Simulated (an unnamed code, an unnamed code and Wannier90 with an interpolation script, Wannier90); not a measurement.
# G0W0 band structure of BP (F-43m), part 2 of 3

G0W0 gives levels on a mesh alone; what do the bands of BP (F-43m) look like between the points?

unnamed code; LDA, Wannier functions and G0W0, plane waves, PAW. Known limits of the many-body steps: not at the basis limit.

So far. Step 2 (LDA bands): The gap is indirect, with the least direct gap 2.19 eV higher.

## 4. Wannier functions by Wannier90 (B:2s B:2p P:3p) on 16×16×16

Localised functions give a small Hamiltonian that interpolates between mesh points at no cost.

This step: maximally localised Wannier functions from the overlaps of LDA states (plane waves, PAW).

w.win

```
num_iter = 1200
conv_tol = 1.0e-8
conv_window = 5
dis_num_iter = 4000
dis_conv_tol = 1.0e-8
dis_mix_ratio = 0.7
write_hr = true
use_ws_distance = false
num_print_cycles = 50
! dft wannier90 interface
! projections by site (counted from 0) and shell: 0 2S, 0 2P, 1 3P
! states of the run's bands (counted from 1): 1-14
num_bands = 14
num_wann  = 7
dis_win_min = -0.1
dis_win_max = 27.23
dis_froz_min = -0.1
dis_froz_max = 13.24
guiding_centres = true

begin unit_cell_cart
Ang
                      0.0                    2.269                    2.269
                    2.269                      0.0                    2.269
                    2.269                    2.269                      0.0
end unit_cell_cart

begin atoms_frac
B                        0.0                      0.0                      0.0
P                       0.75                     0.75                     0.75
end atoms_frac

mp_grid = 16 16 16

[... the mesh's points ...]
```

The run is started by

```sh
$ OMP_NUM_THREADS=1 mpirun -n 8 wannier90.x w > wannier90.x.log
```

Numbers of over 12 decimals in the logs are rounded to 6 here.

Output:

```text
TEM
                                    ------

                              Lattice Vectors (Ang)
                    a_1     0.000000   2.269000   2.269000
                    a_2     2.269000   0.000000   2.269000
                    a_3     2.269000   2.269000   0.000000

                   Unit Cell Volume:      23.36326  (Ang^3)

                        Reciprocal-Space Vectors (Ang^-1)
                    b_1    -1.384571   1.384571   1.384571
                    b_2     1.384571  -1.384571   1.384571
                    b_3     1.384571   1.384571  -1.384571

 *----------------------------------------------------------------------------*
 |   Site       Fractional Coordinate          Cartesian Coordinate (Ang)     |
 +----------------------------------------------------------------------------+
 | b    1   0.00000   0.00000   0.00000   |    0.00000   0.00000   0.00000    |
 | p    1   0.75000   0.75000   0.75000   |    3.40350   3.40350   3.40350    |
 *----------------------------------------------------------------------------*
                                ------------
                                K-POINT GRID
                                ------------

             Grid size = 16 x 16 x 16      Total points = 4096

 *---------------------------------- MAIN ------------------------------------*
 |  Number of Wannier Functions               :                 7             |
 |  Number of Objective Wannier Functions     :                 7             |
 |  Number of input Bloch states              :                14             |
 |  Output verbosity (1=low, 5=high)          :                 1             |
 |  Timing Level (1=low, 5=high)              :                 1             |
 |  Optimisation (0=memory, 3=speed)          :                 3             |
 |  Length Unit                               :               Ang             |
 |  Post-processing setup (write *.nnkp)      :                 F             |
 |  Using Gamma-only branch of algorithms     :                 F             |
 *----------------------------------------------------------------------------*
 *------------------------------- WANNIERISE ---------------------------------*
 |  Total number of iterations                :              1200             |
 |  Number of CG steps before reset           :                 5             |
 |  Trial step length for line search         :             2.000             |
 |  Convergence tolerence                     :         0.100E-07             |
 |  Convergence window                        :                 5             |
 |  Iterations between writing output         :                50             |
 |  Iterations between backing up to disk     :               100             |
 |  Write r^2_nm to file                      :                 F             |
 |  Write xyz WF centres to file              :                 F             |
 |  Write on-site energies <0n|H|0n> to file  :                 F             |
 |  Use guiding centre to control phases      :                 T             |
 |  Use phases for initial projections        :                 F             |
 |  Iterations before starting guiding centres:                 0             |
 |  Iterations between using guiding centres  :                 1             |
 *----------------------------------------------------------------------------*
 *------------------------------- DISENTANGLE --------------------------------*
 |  Using band disentanglement                :                 T             |
 |  Total number of iterations                :              4000             |
 |  Mixing ratio                              :             0.700             |
 |  Convergence tolerence                     :         1.000E-08             |
 |  Convergence window                        :                 3             |
 *----------------------------------------------------------------------------*
 *-------------------------------- PLOTTING ----------------------------------*
 |  Plotting Hamiltonian in WF basis          :                 T             |
 *----------------------------------------------------------------------------*

 *---------------------------------- K-MESH ----------------------------------*
 +----------------------------------------------------------------------------+
 |                    Distance to Nearest-Neighbour Shells                    |
 |                    ------------------------------------                    |
 |          Shell             Distance (Ang^-1)          Multiplicity         |
 |          -----             -----------------          ------------         |
 |             1                   0.149884                      8            |
 |             2                   0.173071                      6            |
 |             3                   0.244760                     12            |
 |             4                   0.287007                     24            |
 |             5                   0.299769                      8            |
 |             6                   0.346143                      6            |
 |             7                   0.377200                     24            |
 |             8                   0.386999                     24            |
[...]
------------------------------------------
 +---------------------------------------------------------------------+<-- DIS
 |  Iter     Omega_I(i-1)      Omega_I(i)      Delta (frac.)           |<-- DIS
 +---------------------------------------------------------------------+<-- DIS
       1      19.10760352      16.79014249       1.380E-01              <-- DIS
       2      16.89026194      15.85602136       6.523E-02              <-- DIS
       3      15.95283183      15.24139938       4.668E-02              <-- DIS
      50      11.98975076      11.98316849       5.493E-04              <-- DIS
     100      11.88342943      11.88295330       4.007E-05              <-- DIS
     150      11.87407842      11.87400607       6.094E-06              <-- DIS
     200      11.87274334      11.87272496       1.548E-06              <-- DIS
     250      11.87251397      11.87250790       5.114E-07              <-- DIS
     300      11.87247159      11.87246929       1.933E-07              <-- DIS
     350      11.87246325      11.87246232       7.812E-08              <-- DIS
     400      11.87246144      11.87246105       3.256E-08              <-- DIS
     450      11.87246099      11.87246082       1.376E-08              <-- DIS

             <<<      Delta < 1.000E-08  over  3 iterations     >>>
             <<< Disentanglement convergence criteria satisfied >>>

        Final Omega_I    11.87246080 (Ang^2)

 +----------------------------------------------------------------------------+

 Writing checkpoint file w.chk... done

 *------------------------------- WANNIERISE ---------------------------------*
 +--------------------------------------------------------------------+<-- CONV
 | Iter  Delta Spread     RMS Gradient      Spread (Ang^2)            |<-- CONV
 +--------------------------------------------------------------------+<-- CONV

 ------------------------------------------------------------------------------
 Initial State
  WF centre and spread    1  (  0.000000, -0.000000, -0.000000 )     3.60895066
  WF centre and spread    2  (  0.000000, -0.000000,  0.000000 )     2.32835360
  WF centre and spread    3  (  0.000000,  0.000000,  0.000000 )     2.32835360
  WF centre and spread    4  ( -0.000000, -0.000000,  0.000000 )     2.32835360
  WF centre and spread    5  (  3.403500,  3.403500,  3.403500 )     2.15163034
  WF centre and spread    6  (  3.403500,  3.403500,  3.403500 )     2.15163034
  WF centre and spread    7  (  3.403500,  3.403500,  3.403500 )     2.15163034
  Sum of centres and spreads ( 10.210500, 10.210500, 10.210500 )    17.04890247

      0     0.170E+02     0.0000000000       17.0489024680       9.04  <-- CONV
        O_D=      0.0735571 O_OD=      5.1028846 O_TOT=     17.0489025 <-- SPRD
 ------------------------------------------------------------------------------
 Cycle:      1
  WF centre and spread    1  (  0.000000, -0.000000, -0.000000 )     3.47501096
  WF centre and spread    2  (  0.000000, -0.000000,  0.000000 )     2.29034033
  WF centre and spread    3  (  0.000000,  0.000000,  0.000000 )     2.29034033
[...]
Sum of centres and spreads ( 10.210500, 10.210500, 10.210500 )    16.75178232

      1    -0.297E+00     0.1357320046       16.7517823210       9.08  <-- CONV
        O_D=      0.0604765 O_OD=      4.8188450 O_TOT=     16.7517823 <-- SPRD
 Delta: O_D= -0.1308057E-01 O_OD= -0.2840396E+00 O_TOT= -0.2971201E+00 <-- DLTA
 ------------------------------------------------------------------------------
 Cycle:     50
[...]
Sum of centres and spreads ( 10.210500, 10.210500, 10.210500 )    15.95510923

     50    -0.496E-04     0.0024473157       15.9551092312      10.89  <-- CONV
        O_D=      0.1129606 O_OD=      3.9696879 O_TOT=     15.9551092 <-- SPRD
 Delta: O_D=  0.2926029E-04 O_OD= -0.7890874E-04 O_TOT= -0.4964845E-04 <-- DLTA
 ------------------------------------------------------------------------------
 Cycle:    100
[...]
Sum of centres and spreads ( 10.210500, 10.210500, 10.210500 )    15.95481049

    100    -0.995E-06     0.0006323739       15.9548104904      12.70  <-- CONV
        O_D=      0.1146541 O_OD=      3.9676956 O_TOT=     15.9548105 <-- SPRD
 Delta: O_D=  0.7251345E-06 O_OD= -0.1720005E-05 O_TOT= -0.9948702E-06 <-- DLTA
 ------------------------------------------------------------------------------

             <<<     Delta < 1.000E-08  over  5 iterations     >>>
             <<< Wannierisation convergence criteria satisfied >>>

 Final State
[...]
WF centre and spread    3  ( -0.000000,  0.000000,  0.000000 )     2.24928659
  WF centre and spread    4  ( -0.000000,  0.000000,  0.000000 )     2.24928659
  WF centre and spread    5  (  3.403500,  3.403500,  3.403500 )     2.04519986
  WF centre and spread    6  (  3.403500,  3.403500,  3.403500 )     2.04519986
  WF centre and spread    7  (  3.403500,  3.403500,  3.403500 )     2.04519986
  Sum of centres and spreads ( 10.210500, 10.210500, 10.210500 )    15.95480958

         Spreads (Ang^2)       Omega I      =    11.872460796
        ================       Omega D      =     0.114685512
                               Omega OD     =     3.967663271
    Final Spread (Ang^2)       Omega Total  =    15.954809579
 ------------------------------------------------------------------------------

 Writing checkpoint file w.chk... done

 *---------------------------------------------------------------------------*
 |                               PLOTTING                                    |
 *---------------------------------------------------------------------------*

 All done: wannier90 exiting
```

Numbers from this step:

```yaml
gauge_invariant_spread: 11.87 Å²
diagonal_spread: 0.1147 Å²
off_diagonal_spread: 3.968 Å²
total_spread: 15.95 Å²
disentanglement_steps: 471
r_m_s_interpolation_error: 0.01278 eV
r_m_s_error_near_the_gap: 0.01825 eV
```

Near the gap the model misses directly solved bands by 18.2 meV r.m.s. and by 151 meV at most in the window tested. This tests the starting bands, not the corrections carried with them.

Wannier functions, by row:

```csv
function,x (Å),y (Å),z (Å),spread (Å²),nearest atom,distance (Å)
1,0,0,0,3.071,B1,0
2,0,0,0,2.249,B1,0
3,0,0,0,2.249,B1,0
4,0,0,0,2.249,B1,0
5,3.404,3.404,3.404,2.045,P2,0
6,3.404,3.404,3.404,2.045,P2,0
7,3.404,3.404,3.404,2.045,P2,0
```

Frozen up to 4.19 eV; above it the model need not follow the bands. Electronic bands along the path, in eV, zero at the valence-band top:

```csv
point,band 2,band 3,band 4,band 5,band 6,band 7,band 8
Γ,0.00,0.00,0.00,3.38,3.38,3.38,7.49
halfway,-3.64,-2.73,-2.73,1.76,5.53,7.64,7.64
X,-8.49,-4.10,-4.10,1.30,1.55,11.94,11.94
halfway,-8.37,-5.06,-3.95,1.58,2.92,11.22,11.55
U,-8.06,-6.24,-3.49,2.08,6.72,9.63,10.58
jump to K,-8.06,-6.24,-3.49,2.08,6.72,9.63,10.58
halfway,-4.87,-3.87,-1.08,4.61,5.04,6.54,8.65
Γ,0.00,0.00,0.00,3.38,3.38,3.38,7.49
halfway,-4.82,-1.11,-1.11,3.97,4.80,4.80,9.50
L,-9.01,-1.75,-1.75,3.76,5.00,5.00,10.45
halfway,-8.41,-4.50,-3.11,4.10,5.52,8.48,10.03
W,-7.94,-5.69,-5.49,5.56,7.44,7.49,8.93
halfway,-8.26,-4.93,-4.87,2.84,3.27,10.27,11.33
X,-8.49,-4.10,-4.10,1.30,1.55,11.94,11.94
```

The same for Kohn-Sham, solved directly:

```csv
point,band 2,band 3,band 4,band 5,band 6,band 7,band 8
Γ,0.00,0.00,0.00,3.38,3.38,3.38,7.35
X,-8.49,-4.10,-4.10,1.30,1.55,11.94,11.94
U,-8.06,-6.24,-3.49,2.08,5.91,9.62,10.51
K,-8.06,-6.24,-3.49,2.08,5.91,9.62,10.51
Γ,0.00,0.00,0.00,3.38,3.38,3.38,7.35
L,-9.01,-1.75,-1.75,3.76,4.67,4.67,9.92
W,-7.94,-5.69,-5.49,5.23,6.65,7.15,7.44
X,-8.49,-4.10,-4.10,1.30,1.55,11.94,11.94
```

The first set of electronic bands as a text plot (rows in eV, shown from -8.0 to 7.0 only):

```
    6.7 |    ++           +  ++ +                   +
    6.0 |                +     +                       ++
    5.4 |   +  +                 +                ++ ++  +++
    4.8 |                       ++++       ++++++++++   +   +
    4.2 |  +    +       +      + ++++     ++++    ++++++    ++
    3.5 |++                  ++     ++++++    ++++           +
    2.9 |  +     +     +    +                                 +
    2.3 |   +++   ++      ++                                  +
    1.7 |      ++   ++++++                                     ++
    1.1 |        +++++
    0.4 |
   -0.2 |**                       ********
   -0.8 |  *                    **  *     ***
   -1.4 |   *                  *    *    *   *****
   -2.1 |    **              **   **              ***
   -2.7 |    ***            *    ***      *        * *
   -3.3 |       **       ***               *        * **
   -3.9 |      *  *******       **                   *  *       *
   -4.6 |       *     *        **           *         *       **
   -5.2 |              *     **                        * *****
   -5.8 |        *      **  *  *             *          ****
   -6.4 |                 ** **
   -7.1 |         **        *                 *
   -7.7 |           *      *                   *        ****
         Γ           X  U|K            Γ         L        W     X
```

## 5. G0W0 at every point of the mesh: 8×8×8 mesh, 107 empty bands, screening to 160 eV

Now the one-shot GW correction: screening in the RPA, then the self-energy of the levels asked for.

This step: G0W0 on LDA, plane waves, PAW.

input.yaml

```yaml
crystal:
  lattice:
    - [0.0, 2.269, 2.269]
    - [2.269, 0.0, 2.269]
    - [2.269, 2.269, 0.0]
  atoms:
    - { symbol: B, position: [0.0, 0.0, 0.0] }
    - { symbol: P, position: [0.75, 0.75, 0.75] }
kpoints:
  mp_grid: { grid: [8, 8, 8] }
hamiltonian:
  xc: lda
scf:
  occupations: { method: fixed }
gw:
  n_empty_bands: 107
  ecut_chi: 160.0
  qp_bands: [v3, c3]
  screening: { model: contour_deformation }
```

The run is started by

```sh
$ dft run input.yaml --threads 12 --pin off --max-ram 22118MiB --backend cpu --events-out ev --progress --plain --runs-dir out
```

Output:

```text
[...]
Crystal: 2 atoms, lattice volume = 23.363 Å³
Basis set: ecut = 420 eV, 459 PW (Γ)
Bands: 8, of which v1, the nominal top of the filled ones, is band 4 counted from 1 (3 counted from 0)
Symmetry: 24 space group operations
[...]
k-points: 29 of 512 (time reversal used)
[...]
SCF iter   1: F=—  HF=-876.624815 eV  |F-HF|=—  |Δ(HF+E_count)|=         —  Δρ=5.27e-3  dr2=5.27e-3  ethr=1.77e-3  ⟨swp⟩=5.0  Hψ=1701  notcnv=0  defer=55
[...]
SCF iter   6: F=-876.623618 eV  HF=-876.623618 eV  |F-HF|=4.83e-9  |Δ(HF+E_count)|=   6.05e-8  Δρ=5.39e-6  dr2=7.44e-9  ethr=1.25e-9  ⟨swp⟩=7.2  Hψ=1214  notcnv=0
SCF 1 converged in 6 iterations: F = -876.623618 eV  dr2 = 7.44e-9
[...]
G₀W₀ screening: q 1/29
[... further progress lines ...]
SCF converged after 6 iterations
Free energy (F): -876.623618 eV
[...]
Internal energy: -876.623618 eV  (E = F + TS)
E sigma→0 (E₀):  -876.623618 eV
Fermi energy:    9.056326 eV
[...]
--- Band table (eV; the first three rows and the last of 29) ---
[...]
--- G₀W₀: contour deformation, 7 samples at zero and on the imaginary axis and 3 off it, 512 q-points, 107 empty bands' worth ---
  eigenvalues of the whole cell's RPA ε∞ on this k-mesh (on a slab, of 1 + 4πα/V) = 9.1139, 9.1139, 9.1139; static W/v taken at q = 0 is 0.109722
  bands read: the sum over 111 bands ends inside a degenerate multiplet in 4 slots, whose members it reads at an even weight; the widest, k=0: bands 111 to 112 (counted from 1) at 1/2 each
    ik  band        ε_KS         Σx   Σc(E_QP)       V_xc       Z   E_QP_lin       E_QP  E_QP is
     0     2      9.0563   -16.3226     0.9290   -15.0012  0.7886     8.6631     8.6639  root
     0     3      9.0563   -16.3226     0.9290   -15.0012  0.7886     8.6631     8.6639  root
     0     4      9.0563   -16.3226     0.9290   -15.0012  0.7886     8.6631     8.6639  root
     0     5     12.4322    -8.7554    -4.5825   -13.8640  0.7881    12.9606    12.9583  root
     0     6     12.4322    -8.7554    -4.5825   -13.8640  0.7881    12.9606    12.9583  root
     0     7     12.4322    -8.7554    -4.5825   -13.8640  0.7881    12.9606    12.9583  root
     1     2      7.2157   -16.6342     1.5663   -14.5911  0.7780     6.7369     6.7388  root
     1     3      8.6305   -16.3174     1.0463   -14.8693  0.7868     8.2277     8.2287  root
     1     4      8.6305   -16.3174     1.0463   -14.8693  0.7868     8.2277     8.2287  root
     1     5     12.9498    -8.8407    -4.7242   -14.0637  0.7857    13.4509    13.4486  root
     1     6     13.0187    -8.6732    -4.7848   -13.9987  0.7838    13.5620    13.5593  root
     1     7     13.0187    -8.6732    -4.7848   -13.9987  0.7838    13.5620    13.5593  root
     2     2      4.2349   -17.6972     2.9733   -14.1407  0.7425     3.6467     3.6517  root
     2     3      7.9454   -16.5726     1.3533   -14.7766  0.7830     7.5013     7.5027  root
[...]
28     3      3.3675   -16.7668     3.0776   -13.1319  0.7385     2.8062     2.8102  root
    28     4      3.5667   -16.6060     3.0229   -13.0363  0.7406     3.0157     3.0200  root
    28     5     14.2877    -6.3932    -5.3315   -12.2137  0.7771    14.7798    14.7768  root
    28     6     15.7075    -6.9424    -5.4274   -12.7968  0.7753    16.1363    16.1345  root
    28     7     16.2062    -7.1824    -6.2205   -14.0286  0.7521    16.8350    16.8320  root
```

The job ended after 2.5 min (12 threads; peak memory 0.61 GiB).

Numbers from this step:

- bands summed: 111
- RPA ε∞ on this mesh (eigenvalues): 9.114, 9.114, 9.114
- plane waves in the screening matrix: 113
- q-points in the mesh: 512
- G0W0 gap on the mesh: 1.946 eV
- k of the valence top: 0, 0, 0
- k of the conduction bottom: 0, 0.375, 0.375
- starting gap on the mesh: 1.216 eV
- Z at the valence top: 0.7886
- Z at the conduction bottom: 0.8020
- least direct G0W0 gap on the computed points: 4.294 eV

The gap on the mesh goes from 1.22 eV to 1.95 eV, a correction of +0.73 eV. Between the two edge states, bare exchange in place of the xc potential would open the gap by 5.81 eV, and correlation takes back 5.08 eV. The start differs from the 1.19 eV found before because this mesh misses an edge.

(Continued in part 3 of 3.)

[Paths, hosts, dates, memory and timing lines, banners, echoed tables and standing remarks are left out of the program output.]

[Logs are printed without paths, hosts, clocks, repeated set-up lines and the standing remarks that a program may print on its own settings, such as how far it seeks lower states.]

[Runs of the session that timed out or met a known fault of the program may be left out.]

[Hosts, paths, dates, database ids (printed as entryN), source tags and the programs' standing remarks are cut or masked in the printed files.]
